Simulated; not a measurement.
Records of electronic-structure calculations.

```json
{"subject": "SrSe4S (built on the sites of a database entry of SrSO4): phonons and vibrational spectra", "lattice_ang": [[0.0, 4.7596, 4.7596], [4.7596, 0.0, 4.7596], [4.7596, 4.7596, 0.0]], "atoms": [["Sr", 0.5, 0.5, 0.5], ["S", 0.0, 1.0, 1.0], ["Se", 0.8628, 0.8628, 0.8628], ["Se", 0.4116, 0.8628, 0.8628], ["Se", 0.8628, 0.4116, 0.8628], ["Se", 0.8628, 0.8628, 0.4116]], "method": "DFT PBE, scalar-relativistic, plane waves, norm-conserving pseudopotentials", "program": "unnamed code", "settings_of_one_run": "cutoff 1170.09 eV, 8×8×8 k-mesh, Methfessel-Paxton occupations, smearing width 0.2 eV", "cost": "4 runs, 4.9 min in all on 8 threads of AMD EPYC 9R45 (Zen 5), shared host (the runs of this entry)", "notes": "The structure was built from a prototype and need not be the compound’s stable phase. With no gap, or one that is small against the smearing, the frequencies hang on the k mesh and the smearing, most of all near Kohn anomalies. A semilocal functional can close a gap that the real compound would have, so the metallic treatment may be an artefact of the level. The starting cell was built on a prototype and not taken from a measurement, so the phase need not exist. These are harmonic frequencies at zero temperature: anharmonic shifts, linewidths and thermal expansion are left out.", "results": {"space_group_after_relaxation_within_0p01_a": "F-43m", "volume_per_atom": "35.9 Å³", "electronic_character": "no gap on this mesh", "highest_optical_mode_at_the_zone_centre_no_lo_to_term": "300 cm⁻¹", "lowest_optical_zone_centre_mode": "-129 cm⁻¹", "imaginary_modes_at_gamma_the_only_wavevector_solved": "yes"}}
```

[Logs are printed without paths, hosts, clocks, repeated set-up lines and the standing remarks that a program may print on its own settings, such as how far it seeks lower states.]

[Hosts, paths, dates, database ids (printed as entryN), source tags and the programs' standing remarks are cut or masked in the printed files.]
